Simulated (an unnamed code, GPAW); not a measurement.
# Dielectric function and optical constants of MgCu2N2 (model structure), part 2 of 3

Aim: the dielectric function of MgCu2N2 (model structure), and the optical constants that follow from it. The structure is a model built here, which may or may not match a known phase. It was built so: All Ca replaced by Mg and P replaced by N in the I4/mmm structure of CaCu2P2. The cell is first relaxed with the unnamed code.

GPAW 26.7.0; DFT, PBE, plane-wave PAW (GPAW data sets), scalar-relativistic, RPA, optical limit.

So far: The starting structure; Relaxation.

### 3. Ground state

First the ground state: is it a metal or has it a gap?

This step: DFT, PBE, plane-wave PAW (GPAW data sets), scalar-relativistic, ground state (GPAW 26.7.0).

File gs.py:

```python
from ase import Atoms
from ase.dft.bandgap import bandgap
from gpaw import GPAW, PW, FermiDirac

atoms = Atoms(['Cu', 'Cu', 'Mg', 'N', 'N'],
              cell=[[-1.684640381200, 1.684640381200, 4.835868676500],
                    [1.684640381200, -1.684640381200, 4.835868676500],
                    [1.684640381200, 1.684640381200, -4.835868676500]],
              scaled_positions=[[0.250000000000, 0.750000000000, 0.500000000000],
                                [0.750000000000, 0.250000000000, 0.500000000000],
                                [1.000000000000, 1.000000000000, 0.000000000000],
                                [0.379432597800, 0.379432597800, 0.000000000000],
                                [0.620567402200, 0.620567402200, 0.000000000000]],
              pbc=[True, True, True])
atoms.calc = GPAW(mode=PW(450), xc='PBE', kpts={'size': (9, 9, 9), 'gamma': True},
                  occupations=FermiDirac(0.05), maxiter=150, txt='gs.txt')
print('energy (eV)', atoms.get_potential_energy())
print('Fermi level (eV)', atoms.calc.get_fermi_level())
print('valence electrons', atoms.calc.get_number_of_electrons())
print('gap (eV)', bandgap(atoms.calc, output=None)[0])
print('direct gap (eV)', bandgap(atoms.calc, direct=True, output=None)[0])
atoms.calc.write('gs.gpw')
```

The run is started by

```
OMP_NUM_THREADS=1 python gs.py
```

Numbers of over 12 decimals in the logs are rounded to 6 here.

The log of the run:

```text
__  _  _
 | _ |_)|_||  |
 |__||  | ||/\| - 26.7.0

Versions:
  Python: 3.12.14
  ASE:    3.29.0
  Numpy:  2.5.5
  Scipy:  1.18.1
  Libxc:  7.0.0

Input parameters:
  mode=PW(ecut=450.000000),
  kpts=MonkhorstPack(size=(9, 9, 9), gamma=True),
  maxiter=150,
  occupations=Occupations(name='fermi-dirac', width=0.05, fixmagmom=False),
  xc=XC(name='PBE')

Diagonalizing LCAO Hamiltonian
Converting LCAO to pw mode

       Mg

       N

       N
        Cu Cu

Atoms  # Å, Bohr magnetons
|   | symbol |         x |         y |        z |    initial magnetic moments |
| 0 |     Cu |  1.684640 |  0.000000 | 2.417934 | ( 0.0000,  0.0000,  0.0000) |
| 1 |     Cu | -0.000000 |  1.684640 | 2.417934 | ( 0.0000,  0.0000,  0.0000) |
| 2 |     Mg |  0.000000 |  0.000000 | 9.671737 | ( 0.0000,  0.0000,  0.0000) |
| 3 |      N | -0.000000 |  0.000000 | 3.669772 | ( 0.0000,  0.0000,  0.0000) |
| 4 |      N |  0.000000 | -0.000000 | 6.001965 | ( 0.0000,  0.0000,  0.0000) |

Unit cell  # Å
| periodic |         x |         y |         z |  lengths |     angles |
|      yes | -1.684640 |  1.684640 |  4.835869 | 5.390886 | 143.580344 |
|      yes |  1.684640 | -1.684640 |  4.835869 | 5.390886 | 143.580344 |
|      yes |  1.684640 |  1.684640 | -4.835869 | 5.390886 |  52.455289 |

Number of symmetries: 16
Symmetry operations  # r_c * U_cc + t_c -> r_c
|    | kind |            matrix            |
|  0 |  σ   |  1, 1, 1,  0, 0,-1,  0,-1, 0 |
|  1 |  C4  |  1, 1, 1,  0, 0,-1, -1, 0, 0 |
|  2 |  E   |  1, 0, 0,  0, 1, 0,  0, 0, 1 |
|  3 |  σ   |  1, 0, 0,  0, 1, 0, -1,-1,-1 |
|  4 |  σ   |  0, 1, 0,  1, 0, 0,  0, 0, 1 |
|  5 |  C2  |  0, 1, 0,  1, 0, 0, -1,-1,-1 |
|  6 |  C2  |  0, 0, 1, -1,-1,-1,  1, 0, 0 |
|  7 |  S4  |  0, 0, 1, -1,-1,-1,  0, 1, 0 |
|  8 |  C4  |  0, 0,-1,  1, 1, 1,  0,-1, 0 |
|  9 |  σ   |  0, 0,-1,  1, 1, 1, -1, 0, 0 |
| 10 |  σ   |  0,-1, 0, -1, 0, 0,  1, 1, 1 |
| 11 |  C2  |  0,-1, 0, -1, 0, 0,  0, 0,-1 |
| 12 |  C2  | -1, 0, 0,  0,-1, 0,  1, 1, 1 |
| 13 |  i   | -1, 0, 0,  0,-1, 0,  0, 0,-1 |
| 14 |  S4  | -1,-1,-1,  0, 0, 1,  1, 0, 0 |
| 15 |  C2  | -1,-1,-1,  0, 0, 1,  0, 1, 0 |

BZ-sampling:
  Number of BZ points: 729
  Number of IBZ points: 75

  Monkhorst-Pack size: [9, 9, 9]
  Monkhorst-Pack shift: [0, 0, 0]

K-points  # in reciprocal-cell coordinates
|     |                                coordinates |     weight |
|   0 | (  0.00000000,   0.00000000,   0.00000000) | 0.00137174 |
|   1 | (  0.11111111,  -0.11111111,   0.00000000) | 0.00548697 |
|   2 | (  0.11111111,  -0.11111111,   0.11111111) | 0.00548697 |
|   3 | (  0.11111111,   0.00000000,   0.00000000) | 0.01097394 |
|   4 | (  0.11111111,   0.11111111,  -0.11111111) | 0.00274348 |
|   5 | (  0.22222222,  -0.22222222,   0.00000000) | 0.00548697 |
|   6 | (  0.22222222,  -0.22222222,   0.11111111) | 0.01097394 |
|   7 | (  0.22222222,  -0.22222222,   0.22222222) | 0.00548697 |
|   8 | (  0.22222222,  -0.11111111,   0.00000000) | 0.02194787 |
|   9 | (  0.22222222,  -0.11111111,   0.11111111) | 0.01097394 |
| ... |                                            |            |
|  74 | (  0.44444444,   0.44444444,   0.44444444) | 0.01097394 |

Plane wave coefficients: 1210
Cutoff: 450.000000 eV

Spin-components: 1 (collinear spins)
Bands:           30
Projectors:      27
Spin-degeneracy: 2
Datatype:        complex128

Parallelization:
  kpt:    1
  domain: 1
  band:   1

Density:
  Valence electrons: 42.0
  Components: 1
  Grid points: [27 27 27]
  Charge: 0.0  # |e|

Potential:
  Grid points: [27 27 27]

species:
  Cu:
    name:    Copper
    id:
    Z:       29.0
    valence: 11
    core:    18
    charge:  0.0  # [|e|]
    compensation charges:
      type: gauss
      rc: 0.33  # [Å]
      lmax: 2
    cutoffs:
      filter: 2.06  # [Å]
      core: 2.43  # [Å]
    projectors
    | kind |    occ | energy [eV] | rcut [Å] |
    |   4s |  1.000 |      -4.609 |    1.164 |
    |   4p |  0.000 |      -0.698 |    1.164 |
    |   3d | 10.000 |      -5.039 |    1.058 |
    |    s |        |      22.603 |    1.164 |
    |    p |        |      26.513 |    1.164 |
    |    d |        |      22.172 |    1.058 |

    Using partial waves for Cu as LCAO basis

  Mg:
    name:    Magnesium
    id:
    Z:       12.0
    valence: 10
    core:    2
    charge:  0.0  # [|e|]
    compensation charges:
      type: gauss
      rc: 0.33  # [Å]
      lmax: 2
    cutoffs:
      filter: 1.86  # [Å]
      core: 0.54  # [Å]
    projectors
    | kind |    occ | energy [eV] | rcut [Å] |
    |   2s |  2.000 |     -79.840 |    1.090 |
    |   3s |  2.000 |      -4.705 |    1.090 |
    |   2p |  6.000 |     -46.613 |    1.085 |
    |   3p |  0.000 |      -1.330 |    1.085 |
    |    d |        |       0.000 |    1.037 |

    Using partial waves for Mg as LCAO basis

  N:
    name:    Nitrogen
    id:
    Z:       7.0
    valence: 5
    core:    2
    charge:  0.0  # [|e|]
    compensation charges:
      type: gauss
      rc: 0.18  # [Å]
      lmax: 2
    cutoffs:
      filter: 1.11  # [Å]
      core: 0.96  # [Å]
    projectors
    | kind |    occ | energy [eV] | rcut [Å] |
    |   2s |  2.000 |     -18.583 |    0.603 |
    |   2p |  3.000 |      -7.089 |    0.529 |
    |    s |        |       8.629 |    0.603 |
    |    p |        |      20.123 |    0.529 |
    |    d |        |       0.000 |    0.577 |

    Using partial waves for N as LCAO basis

Reference energy: -98455.991579  # eV

eigensolver:
  PPCG
  Converge bands: occupied
  niter=2

density mixing:
  MSR1-Mixer
  Pratt-step length: 0.05
  Maximum mixing coefficient: 0.75
  Old densities: 10
  SVD Regularization: 0.005
  Good broyden scale: 1.0
  Trust region scale: 1.0
  Backstep threshold: 4.0
  History deletion threshold: 6.0
  Fourier metric: weight=20.0, sigma=0.015

occupation numbers:
  Fermi-Dirac:
    width: 0.0500  # eV

poisson solver:
  ecut: 3600.000000  # eV

xc functional:
  name: PBE with 2 nearest neighbor stencil

convergence criteria:
- Maximum [total energy] change in last 3 cyles: 0.0005 eV / valence electron
- Maximum integral of absolute [dens]ity change: 0.0001 electrons / valence electron
- Maximum integral of absolute [eigenst]ate change: 4e-08 eV^2 / valence electron
maximum number of iterations: 150

SCF iterations
|iter     |      energy | eigst |  dens |
|iter:   1||  -26.173757 | +0.20 |       |
|iter:   2||  -22.679332 | -1.29 | -0.84 |
|iter:   3||  -20.872329 | -1.50 | -1.03 |
|iter:   4||  -20.568020 | -2.02 | -1.35 |
|iter:   5||  -20.490090 | -2.69 | -1.67 |
|iter:   6||  -20.464888 | -3.12 | -1.98 |
|iter:   7||  -20.464779 | -4.59 | -2.76 |
|iter:   8||  -20.464802c| -5.56 | -3.27 |
|iter:   9||  -20.464814c| -6.52 | -3.68 |
|iter:  10||  -20.464810c| -7.09 | -4.03c|
|iter:  11||  -20.464810c| -8.23c| -4.56c|

Converged in 11 steps
Energy contributions relative to reference atoms: (reference = -98455.991579)

Energy contributions:
  Kinetic:         -17.110280
  Coulomb:          15.238250
  Zero:              0.133606
  External:          0.000000
  Xc:              -18.717250
  Entropy:          -0.018273
  Spinorbit:         0.000000
  ----------------------------
  Free energy:     -20.473946
  Extrapolated:    -20.464810

dipole moment: (-2.418647, -2.418647, -6.942882)  # |e|*Ang

Fermi level: 7.421
Eigenvalues  # (at kpt = [0.000, 0.000, 0.000])
| band index |      eig [eV] | occ [0-2] |
|          0 |       -69.314 |     2.000 |
|        ... |               |           |
|         14 |         4.818 |     2.000 |
|         15 |         5.382 |     2.000 |
|         16 |         5.888 |     2.000 |
|         17 |         5.888 |     2.000 |
|         18 |         6.030 |     2.000 |
|         19 |         6.440 |     2.000 |
|         20 |         7.353 |     1.596 |
|         21 |         7.353 |     1.596 |
|         22 |         8.740 |     0.000 |
|         23 |        10.531 |     0.000 |
|         24 |        13.470 |     0.000 |
|         25 |        14.303 |     0.000 |
|         26 |        16.267 |     0.000 |
|         27 |        17.012 |     0.000 |
|         28 |        17.012 |     0.000 |
|         29 |        18.266 |     0.000 |

No gap
No difference between direct/indirect transitions

--- standard output ---
energy (eV) -20.464810
Fermi level (eV) 7.421307
valence electrons 42.0
gap (eV) 0.0
direct gap (eV) 0.0
```

This step gave:

- energy: -20.46 eV
- Fermi energy: 7.421 eV
- electrons: 42

There are states at the Fermi level within the smearing, so the occupations stay smeared and the carriers get a Drude term.

### 4. Bands for the response

At the fixed density, many empty bands are solved on the mesh of the response, since the spectrum sums over them.

This step: DFT, PBE, plane-wave PAW (GPAW data sets), scalar-relativistic, bands at fixed density (GPAW 26.7.0).

File nscf.py:

```python
from ase.dft.bandgap import bandgap
from gpaw import GPAW, FermiDirac

calc = GPAW('gs.gpw').fixed_density(kpts={'size': (14, 14, 14), 'gamma': True}, nbands=48, convergence={'bands': 42},
                                    occupations=FermiDirac(0.05), txt='nscf.txt')
print('gap (eV)', bandgap(calc, output=None)[0])
print('direct gap (eV)', bandgap(calc, direct=True, output=None)[0])
print('top band over the Fermi level (eV)', min(calc.get_eigenvalues(kpt=k)[41] for k in range(len(calc.get_ibz_k_points()))) - calc.get_fermi_level())
calc.write('full.gpw', mode='all')
```

The run is started by

```
OMP_NUM_THREADS=1 python nscf.py
```

The log of the run:

```text
Diagonalizing LCAO Hamiltonian
Converting LCAO to pw mode
convergence criteria:
- Maximum integral of absolute [eigenst]ate change: 4e-08 eV^2 / valence electron
maximum number of iterations: 150

SCF iterations
|iter     |      energy | eigst |  dens |
|iter:   1||             | +2.72 |       |
|iter:   2||             | +1.71 |       |
|iter:   3||             | +0.86 |       |
|iter:   4||             | -0.11 |       |
|iter:   5||             | -0.97 |       |
|iter:   6||             | -1.89 |       |
|iter:   7||             | -2.70 |       |
|iter:   8||             | -3.58 |       |
|iter:   9||             | -4.38 |       |
|iter:  10||             | -5.23 |       |
|iter:  11||             | -5.99 |       |
|iter:  12||             | -6.84 |       |
|iter:  13||             | -7.44c|       |
SCF steps: 13
  __  _  _
 | _ |_)|_||  |
 |__||  | ||/\| - 26.7.0

Versions:
  Python: 3.12.14
  ASE:    3.29.0
  Numpy:  2.5.5
  Scipy:  1.18.1
  Libxc:  7.0.0

Input parameters:
  mode=PW(ecut=450.000000),
  convergence={'bands': 42},
  gpts=array([27, 27, 27]),
  kpts=MonkhorstPack(size=(14, 14, 14), gamma=True),
  maxiter=150,
  nbands=48,
  occupations=Occupations(name='fermi-dirac', width=0.05, fixmagmom=False),
  parallel={},
  xc=XC(name='PBE')

--- standard output ---
gap (eV) 0.0
direct gap (eV) 0.0
top band over the Fermi level (eV) 20.701780
```

[end of part 2 of 3]

[Machine, clock and banner lines and Python warnings are left out of the logs.]

[Logs are printed without paths, hosts, clocks, repeated set-up lines and the standing remarks that a program may print on its own settings, such as how far it seeks lower states.]

[Hosts, paths, dates, database ids (printed as entryN), source tags and the programs' standing remarks are cut or masked in the printed files.]
